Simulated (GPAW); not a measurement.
# BP (honeycomb monolayer): sheet polarisability

What do local fields do to the response of BP (honeycomb monolayer)?

Method: PBE and many-body steps on it, plane waves, in GPAW 26.7.0.

### Step 1. Starting point

The cell holds 2 atoms: 1 B and 1 P. Its edges and angles: a = 3.216 Å, b = 3.216 Å, c = 11.400 Å, α = 90.0°, β = 90.0°, γ = 120.0°. Vacuum lies along c.

As a file:

```xyz
2
Lattice="3.2162 0.0000 0.0000 -1.6081 2.7853 0.0000 0.0000 0.0000 11.4000" Properties=species:S:1:pos:R:3
B     0.0000    1.8569    5.7000
P     1.6081    0.9284    5.7000
```

The structure was relaxed with PBE. The runs that relaxed it are not among those shown.

### Step 2. Empty states on the mesh, 18×18×1 mesh, 52 bands

This step: GPAW 26.7.0; DFT, PBE, plane waves, PAW.

The sums over transitions need many empty states on a uniform mesh; this step solves for them.

File run.py:

```python
import json
import numpy as np
from gpaw.mpi import world
from gpaw import GPAW

calc = GPAW('gs.gpw').fixed_density(kpts={'size': (18, 18, 1), 'gamma': True},
    nbands=60,
    convergence={'bands': 52},
    txt='nscf.txt')
calc.write('full.gpw', mode='all')
res = {}
kpts = calc.get_ibz_k_points()
res['kpts'] = kpts
res['eigenvalues'] = [calc.get_eigenvalues(kpt=k) for k in range(len(kpts))]
res['n_electrons'] = calc.get_number_of_electrons()

if world.rank == 0:
    with open('result.json', 'w') as f:
        json.dump(res, f, default=lambda x: x.tolist())
```

Started as:

```
> mpirun -n 8 gpaw python run.py
```

Numbers of over 12 decimals in the logs are rounded to 6 here.

The log of the run:

```text
Diagonalizing LCAO Hamiltonian
Converting LCAO to pw mode
convergence criteria:
- Maximum integral of absolute [eigenst]ate change: 4e-08 eV^2 / valence electron
maximum number of iterations: 100

SCF iterations
|iter     |     time |      energy | eigst |  dens |
|iter:   1|  |             | +4.32 |       |
|iter:   2|  |             | +2.93 |       |
|iter:   3|  |             | +1.80 |       |
[...]
|iter:  11|  |             | -6.84 |       |
|iter:  12|  |             | -7.34 |       |
|iter:  13|  |             | -7.72c|       |
SCF steps: 13
  __  _  _
 | _ |_)|_||  |
 |__||  | ||/\| - 26.7.0

Input parameters:
  mode=PW(ecut=600.0),
  convergence={'bands': 52},
  gpts=array([20, 20, 70]),
  kpts=MonkhorstPack(size=(18, 18, 1), gamma=True),
  maxiter=100,
  nbands=60,
  occupations=Occupations(name='fermi-dirac', width=0.001, fixmagmom=False),
  parallel={},
  xc=XC(name='PBE')
# Writing to full.gpw (mode='all')
  [... matrices ...]

timing:  # [seconds]
  Total: 0.136  # ━━━━━━━━━━━━━━━━━━━━━━━━━━━━━━━━━━━━━━━━━━━━━━━━━━━━━━━━━━━
```

The job ended after 17 s (8 MPI ranks of AMD EPYC 7R43, shared host; peak memory 1.6 GiB).

This step gave:

| Item | Value |
| --- | --- |
| gap | 0.8981 eV |
| k of the valence top | 0.3333, 0.3333, 0 |
| k of the conduction bottom | 0.3333, 0.3333, 0 |
| least direct gap | 0.8981 eV |
| k points computed | 37 |
| lowest point of the top converged band, above the valence top | 30.90 eV |

On this mesh the gap is 0.898 eV.

### Step 3. RPA response

The response function is computed on a frequency grid, with local fields up to the given cutoff.

This step: linear response, RPA, on PBE, plane waves, PAW.

File run.py:

```python
import json
import numpy as np
from gpaw.mpi import world
from gpaw.response.df import DielectricFunction

df = DielectricFunction('full.gpw',
    ecut=50,
    nbands=52,
    eta=0.2,
    frequencies={'type': 'nonlinear', 'domega0': 0.05, 'omega2': 10.0},
    intraband=False,
    truncation='2D',
    txt='df.txt')
res = {'optical': {}, 'eels': []}
for d in 'x':
    y0, y = df.get_polarizability(direction=d, xc='RPA', filename=None)
    res['optical'][d] = [y0.real, y0.imag, y.real, y.imag]
res['w'] = df.get_frequencies()
for q_c in [[0.0555555556, 0, 0], [0.2222222222, 0, 0], [0.5, 0, 0], [0.7777777778, 0, 0], [1.2222222222, 0, 0]]:
    res['eels'].append(df.get_eels_spectrum(q_c=q_c, xc='RPA', filename=None))

if world.rank == 0:
    with open('result.json', 'w') as f:
        json.dump(res, f, default=lambda x: x.tolist())
```

Started as:

```
> mpirun -n 8 gpaw python run.py
```

The log of the run:

```text
Using integrator: PointIntegrator
NonLinearFrequencyDescriptor(from 0.000 to 51.140 eV, 329 points)
Nonperiodic BCs:  [False False  True]
Using integrator: PointIntegrator
NonLinearFrequencyDescriptor(from 0.000 to 51.140 eV, 329 points)
Nonperiodic BCs:  [False False  True]

Calculating chi0 body with:
    Ground state adapter containing:
    Number of spins: 1
    Number of kpoints: 324
    Number of irreducible kpoints: 37
    Number of completely occupied states: 4
    Number of partially occupied states: 4
    Occupied states memory: 1.708984375 M / cpu

    Linear response parametrization:
    q_c: [0.0, 0.0, 0.0]
    Number of frequency points: 329
    Planewave cutoff: 50.0
    Number of bands: 52
    Number of planewaves: 79
    Broadening (eta): 0.2
    comm.size: 8
    kncomm.size: 8
    blockcomm.size: 1

    Memory estimate of potentially large arrays:
        chi0_wGG: 31.330704 M / cpu
Integrating chi0 body.

Symmetries of q_c:
    Direct symmetries (Uq -> q): 12
    Indirect symmetries (TUq -> q): 12
In total 24 allowed symmetries.

  [... matrices ...]
37 groups of equivalent kpoints. 88.580247% reduction.

Integral kind: spectral function

Calculating chi0 optical extensions with:
    Ground state adapter containing:
    Number of spins: 1
    Number of kpoints: 324
    Number of irreducible kpoints: 37
    Number of completely occupied states: 4
    Number of partially occupied states: 4
    Occupied states memory: 1.708984375 M / cpu

    Linear response parametrization:
    Number of frequency points: 329
    Planewave cutoff: 50.0
    Number of bands: 52
    Number of planewaves: 79
    Broadening (eta): 0.2
Integrating chi0 head and wings.

Symmetries of q_c:
    Direct symmetries (Uq -> q): 12
    Indirect symmetries (TUq -> q): 12
In total 24 allowed symmetries.

  [... matrices ...]
37 groups of equivalent kpoints. 88.580247% reduction.

Integral kind: spectral function wings

Calculating chi0 body with:
    Ground state adapter containing:
    Number of spins: 1
    Number of kpoints: 324
    Number of irreducible kpoints: 37
    Number of completely occupied states: 4
    Number of partially occupied states: 4
    Occupied states memory: 1.708984375 M / cpu

    Linear response parametrization:
    q_c: [0.0555555556, 0.0, 0.0]
    Number of frequency points: 329
    Planewave cutoff: 50.0
    Number of bands: 52
    Number of planewaves: 77
    Broadening (eta): 0.2
    comm.size: 8
    kncomm.size: 8
    blockcomm.size: 1

    Memory estimate of potentially large arrays:
        chi0_wGG: 29.764420 M / cpu
Integrating chi0 body.

Symmetries of q_c:
    Direct symmetries (Uq -> q): 4
    Indirect symmetries (TUq -> q): 0
In total 4 allowed symmetries.

  [... matrices ...]
171 groups of equivalent kpoints. 47.222222% reduction.

Integral kind: spectral function

[... 4 further calls ...]
```

It took 18 s on 8 MPI ranks; peak memory 2.7 GiB; 2.3 min of CPU time.

This step gave:

```yaml
static_polarisability_of_the_sheet_a: 4.899
the_same_without_local_fields: 5.159
```

The static value is 4.90.

The Im polarisability of the sheet has structure finer than the step of the table below, so its rows give means over 1 eV, whole bins alone (the curve runs from 0 to 39.8 eV). Peaks (eV: height): xx, no local fields 1.4: 4.94, 2.4: 5.57, 6.8: 5.70; xx, local fields 1.4: 4.63, 2.4: 5.38, 6.8: 5.39.

RPA, broadening 0.2 eV. Im polarisability of the sheet against photon energy; means over each step:

| photon energy (eV) | xx, no local fields (Å) | xx, local fields (Å) |
| --- | --- | --- |
| 1 | 2.78 | 2.60 |
| 2 | 4.17 | 3.95 |
| 3 | 2.75 | 2.69 |
| 4 | 0.775 | 0.750 |
| 5 | 0.469 | 0.426 |
| 6 | 2.31 | 1.95 |
| 7 | 4.07 | 3.92 |
| 8 | 2.05 | 2.07 |
| 9 | 1.02 | 1.04 |
| 10 | 0.759 | 0.792 |
| 11 | 0.462 | 0.473 |
| 12 | 0.347 | 0.362 |
| 13 | 0.248 | 0.256 |
| 14 | 0.200 | 0.202 |
| 15 | 0.152 | 0.153 |
| 16 | 0.149 | 0.149 |
| 17 | 0.104 | 0.120 |
| 18 | 0.0782 | 0.101 |
| 19 | 0.0601 | 0.0869 |
| 20 | 0.0520 | 0.0786 |
| 21 | 0.0436 | 0.0655 |
| 22 | 0.0332 | 0.0433 |
| 23 | 0.0263 | 0.0340 |
| 24 | 0.0204 | 0.0262 |
| 25 | 0.0199 | 0.0217 |
| 26 | 0.0213 | 0.0212 |
| 27 | 0.0175 | 0.0171 |
| 28 | 0.0165 | 0.0155 |
| 29 | 0.0202 | 0.0175 |
| 30 | 0.0180 | 0.0172 |
| 31 | 0.0149 | 0.0135 |
| 32 | 0.0125 | 0.0116 |
| 33 | 0.0114 | 0.0107 |
| 34 | 0.0112 | 0.0115 |
| 35 | 0.00937 | 0.00988 |
| 36 | 0.00895 | 0.0104 |
| 37 | 0.00882 | 0.0107 |
| 38 | 0.00844 | 0.0102 |
| 39 | 0.00809 | 0.0105 |

### Step 4. RPA response, local-field cutoff (18×18×1 mesh, 52 bands, screening to 15 eV, broadening 0.2 eV)

Edit run.py of step 3 so:

```diff
@@ -6,3 +6,3 @@
 df = DielectricFunction('full.gpw',
-    ecut=50,
+    ecut=15,
     nbands=52,
@@ -18,3 +18,3 @@
 res['w'] = df.get_frequencies()
-for q_c in [[0.0555555556, 0, 0], [0.2222222222, 0, 0], [0.5, 0, 0], [0.7777777778, 0, 0], [1.2222222222, 0, 0]]:
+for q_c in [[0.5, 0, 0]]:
     res['eels'].append(df.get_eels_spectrum(q_c=q_c, xc='RPA', filename=None))
```

Started as:

```
> mpirun -n 8 gpaw python run.py
```

The log of the run:

```text
Using integrator: PointIntegrator
NonLinearFrequencyDescriptor(from 0.000 to 51.140 eV, 329 points)
Nonperiodic BCs:  [False False  True]
Using integrator: PointIntegrator
NonLinearFrequencyDescriptor(from 0.000 to 51.140 eV, 329 points)
Nonperiodic BCs:  [False False  True]

Calculating chi0 body with:
    Ground state adapter containing:
    Number of spins: 1
    Number of kpoints: 324
    Number of irreducible kpoints: 37
    Number of completely occupied states: 4
    Number of partially occupied states: 4
    Occupied states memory: 1.708984375 M / cpu

    Linear response parametrization:
    q_c: [0.0, 0.0, 0.0]
    Number of frequency points: 329
    Planewave cutoff: 15.0
    Number of bands: 52
    Number of planewaves: 7
    Broadening (eta): 0.2
    comm.size: 8
    kncomm.size: 8
    blockcomm.size: 1

    Memory estimate of potentially large arrays:
        chi0_wGG: 0.245987 M / cpu
Integrating chi0 body.

Symmetries of q_c:
    Direct symmetries (Uq -> q): 12
    Indirect symmetries (TUq -> q): 12
In total 24 allowed symmetries.

  [... matrices ...]
37 groups of equivalent kpoints. 88.580247% reduction.

Integral kind: spectral function

Calculating chi0 optical extensions with:
    Ground state adapter containing:
    Number of spins: 1
    Number of kpoints: 324
    Number of irreducible kpoints: 37
    Number of completely occupied states: 4
    Number of partially occupied states: 4
    Occupied states memory: 1.708984375 M / cpu

    Linear response parametrization:
    Number of frequency points: 329
    Planewave cutoff: 15.0
    Number of bands: 52
    Number of planewaves: 7
    Broadening (eta): 0.2
Integrating chi0 head and wings.

Symmetries of q_c:
    Direct symmetries (Uq -> q): 12
    Indirect symmetries (TUq -> q): 12
In total 24 allowed symmetries.

  [... matrices ...]
37 groups of equivalent kpoints. 88.580247% reduction.

Integral kind: spectral function wings

Calculating chi0 body with:
    Ground state adapter containing:
    Number of spins: 1
    Number of kpoints: 324
    Number of irreducible kpoints: 37
    Number of completely occupied states: 4
    Number of partially occupied states: 4
    Occupied states memory: 1.708984375 M / cpu

    Linear response parametrization:
    q_c: [0.5, 0.0, 0.0]
    Number of frequency points: 329
    Planewave cutoff: 15.0
    Number of bands: 52
    Number of planewaves: 12
    Broadening (eta): 0.2
    comm.size: 8
    kncomm.size: 8
    blockcomm.size: 1

    Memory estimate of potentially large arrays:
        chi0_wGG: 0.722900390625 M / cpu
Integrating chi0 body.

Symmetries of q_c:
    Direct symmetries (Uq -> q): 4
    Indirect symmetries (TUq -> q): 4
In total 8 allowed symmetries.

  [... matrices ...]
91 groups of equivalent kpoints. 71.913580% reduction.

Integral kind: spectral function
```

Wall time 7 s (8 MPI ranks); peak memory 2.1 GiB.

Numbers from this step:

| Item | Value |
| --- | --- |
| static polarisability of the sheet (Å) | 5.159 |
| the same without local fields | 5.159 |

The static value is 5.16.

### Step 5. RPA response, fewer bands (18×18×1 mesh, 9 bands, screening to 50 eV, broadening 0.2 eV)

Edit run.py of step 4 so:

```diff
@@ -6,4 +6,4 @@
 df = DielectricFunction('full.gpw',
-    ecut=15,
-    nbands=52,
+    ecut=50,
+    nbands=9,
     eta=0.2,
@@ -18,3 +18,3 @@
 res['w'] = df.get_frequencies()
-for q_c in [[0.5, 0, 0]]:
+for q_c in []:
     res['eels'].append(df.get_eels_spectrum(q_c=q_c, xc='RPA', filename=None))
```

Started as:

```
> mpirun -n 8 gpaw python run.py
```

The log of the run:

```text
Using integrator: PointIntegrator
NonLinearFrequencyDescriptor(from 0.000 to 23.274 eV, 238 points)
Nonperiodic BCs:  [False False  True]
Using integrator: PointIntegrator
NonLinearFrequencyDescriptor(from 0.000 to 23.274 eV, 238 points)
Nonperiodic BCs:  [False False  True]

Calculating chi0 body with:
    Ground state adapter containing:
    Number of spins: 1
    Number of kpoints: 324
    Number of irreducible kpoints: 37
    Number of completely occupied states: 4
    Number of partially occupied states: 4
    Occupied states memory: 1.708984375 M / cpu

    Linear response parametrization:
    q_c: [0.0, 0.0, 0.0]
    Number of frequency points: 238
    Planewave cutoff: 50.0
    Number of bands: 9
    Number of planewaves: 79
    Broadening (eta): 0.2
    comm.size: 8
    kncomm.size: 8
    blockcomm.size: 1

    Memory estimate of potentially large arrays:
        chi0_wGG: 22.664764 M / cpu
Integrating chi0 body.

Symmetries of q_c:
    Direct symmetries (Uq -> q): 12
    Indirect symmetries (TUq -> q): 12
In total 24 allowed symmetries.

  [... matrices ...]
37 groups of equivalent kpoints. 88.580247% reduction.

Integral kind: spectral function

Calculating chi0 optical extensions with:
    Ground state adapter containing:
    Number of spins: 1
    Number of kpoints: 324
    Number of irreducible kpoints: 37
    Number of completely occupied states: 4
    Number of partially occupied states: 4
    Occupied states memory: 1.708984375 M / cpu

    Linear response parametrization:
    Number of frequency points: 238
    Planewave cutoff: 50.0
    Number of bands: 9
    Number of planewaves: 79
    Broadening (eta): 0.2
Integrating chi0 head and wings.

Symmetries of q_c:
    Direct symmetries (Uq -> q): 12
    Indirect symmetries (TUq -> q): 12
In total 24 allowed symmetries.

  [... matrices ...]
37 groups of equivalent kpoints. 88.580247% reduction.

Integral kind: spectral function wings
```

The job ended after 5.6 s (8 MPI ranks; peak memory 1.3 GiB; 42 s of CPU time).

This step gave:

```yaml
static_polarisability_of_the_sheet_a: 4.777
the_same_without_local_fields: 5.078
```

### Step 6. RPA response, scissors (18×18×1 mesh, 52 bands, screening to 50 eV, broadening 0.2 eV)

Edit run.py of step 5 so:

```diff
@@ -7,3 +7,3 @@
     ecut=50,
-    nbands=9,
+    nbands=52,
     eta=0.2,
@@ -12,2 +12,3 @@
     truncation='2D',
+    eshift=1.0,
     txt='df.txt')
```

Started as:

```
> mpirun -n 8 gpaw python run.py
```

The log of the run:

```text
Using integrator: PointIntegrator
NonLinearFrequencyDescriptor(from 0.000 to 51.140 eV, 329 points)
Nonperiodic BCs:  [False False  True]
Using integrator: PointIntegrator
NonLinearFrequencyDescriptor(from 0.000 to 51.140 eV, 329 points)
Nonperiodic BCs:  [False False  True]

Calculating chi0 body with:
    Ground state adapter containing:
    Number of spins: 1
    Number of kpoints: 324
    Number of irreducible kpoints: 37
    Number of completely occupied states: 4
    Number of partially occupied states: 4
    Occupied states memory: 1.708984375 M / cpu

[...]
Number of spins: 1
    Number of kpoints: 324
    Number of irreducible kpoints: 37
    Number of completely occupied states: 4
    Number of partially occupied states: 4
    Occupied states memory: 1.708984375 M / cpu

    Linear response parametrization:
    Number of frequency points: 329
    Planewave cutoff: 50.0
    Number of bands: 52
    Number of planewaves: 79
    Broadening (eta): 0.2
Integrating chi0 head and wings.

Symmetries of q_c:
    Direct symmetries (Uq -> q): 12
    Indirect symmetries (TUq -> q): 12
In total 24 allowed symmetries.

  [... matrices ...]
37 groups of equivalent kpoints. 88.580247% reduction.

Integral kind: spectral function wings
```

Run time: 7.9 s. Hardware: 8 MPI ranks; peak memory 2.4 GiB; 56 s of CPU time.

Numbers from this step:

- static polarisability of the sheet (Å): 3.334
- the same without local fields: 3.484

The static value is 3.33.

### Step 7. RPA response, more bands than the file holds (18×18×1 mesh, 156 bands, screening to 30 eV, broadening 0.2 eV)

Edit run.py of step 6 so:

```diff
@@ -6,4 +6,4 @@
 df = DielectricFunction('full.gpw',
-    ecut=50,
-    nbands=52,
+    ecut=30,
+    nbands=156,
     eta=0.2,
@@ -12,3 +12,2 @@
     truncation='2D',
-    eshift=1.0,
     txt='df.txt')
```

Started as:

```
> mpirun -n 8 gpaw python run.py
```

The log of the run:

```text

--- the script ended with ---
AssertionError: (156, 60)
```

Wall time 14 s (8 MPI ranks); peak memory 1.3 GiB.

The run stopped with an error after 14 s.

The fault put into this input: more bands than the file holds.

### Step 8. The runs together

Times are wall times on 8 MPI ranks of AMD EPYC 7R43, shared host, good to a factor of about two.

The polarisability of a sheet is α = (ε − 1) L / 4π, with L the height of the cell, and does not depend on L.

| run | static polarisability (Å) | without local fields | time |
| --- | --- | --- | --- |
| RPA response | 4.90 | 5.16 | 18 s |
| RPA response, local-field cutoff (18×18×1 mesh, 52 bands, screening to 15 eV, broadening 0.2 eV) | 5.16 | 5.16 | 7 s |
| RPA response, fewer bands (18×18×1 mesh, 9 bands, screening to 50 eV, broadening 0.2 eV) | 4.78 | 5.08 | 5.6 s |
| RPA response, scissors (18×18×1 mesh, 52 bands, screening to 50 eV, broadening 0.2 eV) | 3.33 | 3.48 | 7.9 s |

### Step 9. Outcome

* RPA response: static polarisability (Å) 4.90
* RPA response, local-field cutoff (18×18×1 mesh, 52 bands, screening to 15 eV, broadening 0.2 eV): static polarisability (Å) 5.16
* RPA response, fewer bands (18×18×1 mesh, 9 bands, screening to 50 eV, broadening 0.2 eV): static polarisability (Å) 4.78
* RPA response, scissors (18×18×1 mesh, 52 bands, screening to 50 eV, broadening 0.2 eV): static polarisability (Å) 3.33

In the optical limit the electronic static polarisability (Å) is 4.90, against 5.16 without local fields. RPA response, local-field cutoff (18×18×1 mesh, 52 bands, screening to 15 eV, broadening 0.2 eV): static polarisability (Å) = 5.16. RPA response, fewer bands (18×18×1 mesh, 9 bands, screening to 50 eV, broadening 0.2 eV): static polarisability (Å) = 4.78. RPA response, scissors (18×18×1 mesh, 52 bands, screening to 50 eV, broadening 0.2 eV): static polarisability (Å) = 3.33. ε(0) converges slowly with a Γ-centred mesh, and this one is not shown settled. Unless a shift is named, the levels are those of the density functional, and only a kernel with a long-range part can bind an exciton.

[Paths, hosts, dates, memory and timing lines, banners, echoed tables and standing remarks are left out of the program output.]

[Logs are printed without paths, hosts, clocks, repeated set-up lines and the standing remarks that a program may print on its own settings, such as how far it seeks lower states.]

[Runs of the session that timed out or met a known fault of the program may be left out.]

[Hosts, paths, dates, database ids (printed as entryN), source tags and the programs' standing remarks are cut or masked in the printed files.]
